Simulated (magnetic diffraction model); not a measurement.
# Ho₂Ni₁₂Sb₇ below its ordering temperature

Space group P-6 (no. 174), a = 9.8790 Å, c = 4.0240 Å.

```csv
site,atom,x,y,z
1b,Ho,0,0,1/2
1e,Ho,2/3,1/3,0
3j,Sb,0.2161,0.2629,0
3k,Sb,0.6326,0.5565,1/2
1c,Sb,1/3,2/3,0
3k,Ni,0.2177,0.4594,1/2
3j,Ni,0.9546,0.2298,0
3k,Ni,0.3822,0.2842,1/2
3j,Ni,0.4692,0.5227,0
```

This is a made-up structure (elements placed in a structure type, unrelaxed), so the numbers test the method and describe no known phase.

Only Ho is taken to order (form factors of Ho3+); orders and moment sizes are assumed, and not adapted to the symmetry. Radiation: neutrons of λ = 1.594 Å, 3° to 30°; isotropic B of 0.11 Å² (Ho), 0.12 Å² (Sb) and 0.14 Å² (Ni). The intensities are simulated: I ∝ L Σ (|F_N|² + |F_M⊥|²) for unpolarised neutrons, with F_M = 2.695 fm/μB × Σ f(s) S exp(2πi Q·r) exp(−B s²) at Q = H ± k (one set where k and −k are equivalent), only the part normal to Q counting and L = 1/(sin²θ cos θ). For collinear order S is the moment m, which repeats by lattice and centring translations R with the sign exp(−2πi k·R). Form factors are spin-only for 3d ions and dipole or tabulated for f ions, scattering lengths are Sears's of 1992, and absorption is left out. A label names one of the reflections at its angle. The strongest nuclear line in the range is 100, and lines under 0.2 are left out.

Above the ordering temperature:

```tsv
2θ (°)	index	I
10.69	(1 0 0)	100.0
18.57	(1 1 0)	83.5
21.48	(2 0 0)	37.2
22.85	(0 0 1)	2.4
25.29	(1 0 1)	3.7
28.54	(2 1 0)	41.1
29.60	(1 1 1)	81.7
```

Below it (cell unchanged):

| 2θ (°) | I |
| --- | --- |
| 10.69 | 385.9 |
| 18.57 | 446.6 |
| 21.48 | 103.7 |
| 22.85 | 2.4 |
| 25.29 | 54.2 |
| 28.54 | 112.0 |
| 29.60 | 81.7 |

**Question.** Find the propagation vector, then choose among these models:
A. collinear moments along [101], 6.2 μB on Ho; signs + at (0, 0, 1/2), + at (2/3, 1/3, 0)
B. collinear moments along [101], 6.2 μB on Ho; signs + at (0, 0, 1/2), − at (2/3, 1/3, 0)
C. collinear moments along [001], 6.2 μB on Ho; signs + at (0, 0, 1/2), − at (2/3, 1/3, 0)
D. collinear moments along [001], 6.2 μB on Ho; signs + at (0, 0, 1/2), + at (2/3, 1/3, 0)

No line moves, and magnetic intensity falls on nuclear lines such as the one at 18.57°, so the magnetic cell equals the chemical primitive cell: k = 0.

Magnetic intensity, observed (below minus above) and for each model:

| 2θ (°) | index | observed | A | B | C | D |
| --- | --- | --- | --- | --- | --- | --- |
| 10.69 | (1 0 0) | 285.9 | 163.3 | 489.8 | 857.6 | 285.9 |
| 18.57 | (1 1 0) | 363.1 | 207.4 | <0.2 | <0.2 | 363.1 |
| 21.48 | (2 0 0) | 66.5 | 38.0 | 113.9 | 199.4 | 66.5 |
| 22.85 | (0 0 1) | <0.2 | <0.2 | 66.5 | <0.2 | <0.2 |
| 25.29 | (1 0 1) | 50.5 | 224.7 | 74.9 | 16.8 | 50.5 |
| 28.54 | (2 1 0) | 70.8 | 40.5 | 121.4 | 212.6 | 70.8 |
| 29.60 | (1 1 1) | <0.2 | <0.2 | 193.8 | 104.0 | <0.2 |

Model D matches.

The absence at (0 0 1) is telling: the sublattices cancel there.

The structure used: k = (0 0 0), collinear moments along [001], 6.2 μB on Ho; signs + at (0, 0, 1/2), + at (2/3, 1/3, 0).

[Logs are printed without paths, hosts, clocks, repeated set-up lines and the standing remarks that a program may print on its own settings, such as how far it seeks lower states.]
